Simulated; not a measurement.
# Simulated STM of Pd(311), part 2 of 2

Aim: Tersoff-Hamann images and vacuum spectra of Pd(311).

Plane-wave DFT, PBE-D3(BJ), built-in PAW (the session's first sound run).

So far, work function, upper face (eV): step 2 (relaxation) 4.88.

## 3. Band densities for the images (continued)

Band density in the ca plane at fractional y = 0.182, with atoms of Pd within 0.2 Å of it.

Values in Å⁻³, 5 rows by 16 columns, each cell a mean:
```
0.0 0.0 0.0 0.3 0.6 0.1 0.3 0.1 0.1 0.1 0.0 0.0 0.0 0.0 0.0 0.0
0.0 0.0 0.0 0.1 0.1 0.1 1.0 0.2 0.0 0.0 0.0 0.1 0.0 0.0 0.0 0.0
0.0 0.0 0.0 0.1 0.1 0.1 0.8 0.2 0.0 0.0 0.0 0.1 0.0 0.0 0.0 0.0
0.0 0.0 0.0 0.5 0.9 0.1 0.2 0.0 0.1 0.1 0.0 0.0 0.0 0.0 0.0 0.0
0.0 0.0 0.0 0.9 1.5 0.1 0.0 0.0 0.2 0.1 0.0 0.0 0.0 0.0 0.0 0.0
```
Columns run along c (16.0 Å, from fractional 0.23 to 0.86 of the cell), rows up along a (2.8 Å). Atoms in or near the plane, at fractional coordinates: Pd at (0.38, 0.09).

By hand: a state at energy E under a flat barrier decays with κ = 0.512 √(barrier in eV) Å⁻¹. For the window at +0.2 V the mean barrier is 4.92 − (+0.10) = 4.82 eV, so κ = 1.12 Å⁻¹ for states at the zone centre; the fit gives 1.20 Å⁻¹. It is larger, as for states with momentum along the surface, which decay faster.

Over the biases and setpoints the corrugation runs from 0.25 to 0.96 Å.

## 4. A changed input

A run with a changed input: it repeats the earlier run that gave the images with kpoints.mp_grid.grid from [22, 14, 1] to [6, 4, 1]; its output block differs too.

Input file input.yaml:

```yaml
crystal:
  lattice:
    - [2.75064538, 0.0, 0.0]
    - [-1.37532269, 4.56142933, 0.0]
    - [0.0, 0.0, 25.2101539129]
  atoms:
    - { symbol: Pd, position: [0.81818182, 0.63636364, 0.3371657321] }
    - { symbol: Pd, position: [0.09090909, 0.18181818, 0.3836898086] }
    - { symbol: Pd, position: [0.364507247, 0.7291127398, 0.4305272024] }
    - { symbol: Pd, position: [0.637377066, 0.2748832467, 0.477661181] }
    - { symbol: Pd, position: [0.9105802252, 0.8203218271, 0.5243223298] }
    - { symbol: Pd, position: [0.1830882686, 0.3650477258, 0.5703214366] }
    - { symbol: Pd, position: [0.4579457879, 0.9153504016, 0.6200707742] }
    - { symbol: Pd, position: [0.7279505316, 0.4546564139, 0.662032273] }
kpoints:
  mp_grid: { grid: [6, 4, 1] }
hamiltonian:
  xc: pbe
  dispersion: d3bj
scf:
  occupations: { method: fermi_dirac, width: 0.05 }
  convergence: { dr2_threshold: 1.0e-09 }
  n_extra_bands: 18
efield:
  axis: 3
  dipole_correction: true
  ramp_position: 0.97
  ramp_width: 0.06
output:
  band_densities: [{ e_range: [-0.7, 0] }, { e_range: [0, 0.7] }]
  write_potential: true
  write_density: true
  volumetric_format: npy
```

Started as:

```bash
> dft run input.yaml --threads 4 --pin off --max-ram 6144MiB --backend cpu --events-out ev --progress --plain --runs-dir out
```

It took 11 s on 4 threads of Intel Xeon Platinum 8488C (Sapphire Rapids), shared host; peak memory 1.1 GiB.

| quantity | this run | earlier run | difference |
| --- | --- | --- | --- |
| work function, upper face (eV) | 4.894 | 4.917 | -0.024 |
| work function, lower face (eV) | 4.849 | 4.872 | -0.023 |
| dipole along the normal (e·Å) | -0.003107 | -0.003114 | 6.4e-6 |
| decay constant at -0.7 V (Å⁻¹) | 1.290 | 1.260 | 0.031 |
| corrugation at -0.7 V, setpoint from 2.5 Å (Å) | 0.8341 | 0.8276 | 0.0064 |
| decay constant at +0.7 V (Å⁻¹) | 1.089 | 1.103 | -0.014 |
| corrugation at +0.7 V, setpoint from 2.5 Å (Å) | 0.6313 | 0.6403 | -0.0091 |

What moves beyond 0.01 in its unit (for the dipole 0.5 % and 5e-5 e·Å, for corrugations under 0.1 Å a tenth of their size): decay constant at -0.7 V (+0.0308 Å⁻¹), work function, upper face (-0.0235 eV), work function, lower face (-0.0234 eV) and decay constant at +0.7 V (-0.0139 Å⁻¹).

The change shows in the results, which are not taken further.

## 5. The same run with other settings

Another changed input: it repeats the earlier run that gave the images with efield.ramp_width from 0.06 to 0.15, efield.dipole_correction from true to false and efield.amplitude to 0.05; its output block differs too.

Edit input.yaml of step 4 so:

```diff
@@ -15,3 +15,3 @@
 kpoints:
-  mp_grid: { grid: [6, 4, 1] }
+  mp_grid: { grid: [22, 14, 1] }
 hamiltonian:
@@ -25,5 +25,6 @@
   axis: 3
-  dipole_correction: true
+  dipole_correction: false
   ramp_position: 0.97
-  ramp_width: 0.06
+  ramp_width: 0.15
+  amplitude: 0.05
 output:
```

Elapsed: 1.9 min, on 4 threads; peak memory 4.1 GiB.

| quantity | this run | earlier run | difference |
| --- | --- | --- | --- |
| dipole along the normal (e·Å) | 0.06033 | -0.003114 | 0.063 |
| decay constant at -0.7 V (Å⁻¹) | 1.290 | 1.260 | 0.031 |
| corrugation at -0.7 V, setpoint from 2.5 Å (Å) | 0.8210 | 0.8276 | -0.0066 |
| decay constant at +0.7 V (Å⁻¹) | 1.137 | 1.103 | 0.035 |
| corrugation at +0.7 V, setpoint from 2.5 Å (Å) | 0.6332 | 0.6403 | -0.0071 |

The applied field differs between the two, so the dipoles differ in any case.

With the dipole correction off, the periodic images add a field of their own to the typed one.

Besides the dipole, what moves beyond 0.01 in its unit (for the dipole 0.5 % and 5e-5 e·Å, for corrugations under 0.1 Å a tenth of their size): decay constant at +0.7 V (+0.0345 Å⁻¹) and decay constant at -0.7 V (+0.031 Å⁻¹).

These numbers are not those of the isolated slab.

## 6. What came out

```
work function                                                         : 4.92 eV
filled states, sample bias -0.2 V, setpoint the mean density at 2.5 Å : corrugation 0.96 Å, highest over Pd
filled states, sample bias -0.2 V, setpoint the mean density at 4 Å   : corrugation 0.40 Å, highest over Pd
filled states, sample bias -0.7 V, setpoint the mean density at 2.5 Å : corrugation 0.83 Å, highest over Pd
filled states, sample bias -0.7 V, setpoint the mean density at 4 Å   : corrugation 0.36 Å, highest over Pd
filled states, sample bias -1.5 V, setpoint the mean density at 2.5 Å : corrugation 0.72 Å, highest over Pd
filled states, sample bias -1.5 V, setpoint the mean density at 4 Å   : corrugation 0.32 Å, highest over Pd
empty states, sample bias +0.2 V, setpoint the mean density at 2.5 Å  : corrugation 0.71 Å, highest over Pd
empty states, sample bias +0.2 V, setpoint the mean density at 4 Å    : corrugation 0.31 Å, highest over Pd
empty states, sample bias +0.7 V, setpoint the mean density at 2.5 Å  : corrugation 0.64 Å, highest over Pd
empty states, sample bias +0.7 V, setpoint the mean density at 4 Å    : corrugation 0.25 Å, highest over Pd
empty states, sample bias +1.5 V, setpoint the mean density at 2.5 Å  : corrugation 0.61 Å, highest over Pd
empty states, sample bias +1.5 V, setpoint the mean density at 4 Å    : corrugation 0.26 Å, highest over Pd
```

In words: The bright spots lie over Pd in the filled states and over Pd in the empty states, with corrugations from 0.25 to 0.96 Å. Between 3 and 5 Å the density falls as exp(−2κz) with κ from 1.08 to 1.28 Å⁻¹, so the current drops by a factor of 8.6 to 13 per ångström. On this stepped face the corrugation is mostly the profile of the step. The Tersoff-Hamann model takes an s-wave tip and leaves out forces between tip and sample. Images nearer than 3 Å are at the edge of what it can describe. The in-plane cell was held at the value typed in, not relaxed. Spin-orbit coupling is left out, which matters for the bands of elements this heavy.

[Logs are printed without paths, hosts, clocks, repeated set-up lines and the standing remarks that a program may print on its own settings, such as how far it seeks lower states.]

[Hosts, paths, dates, database ids (printed as entryN), source tags and the programs' standing remarks are cut or masked in the printed files.]
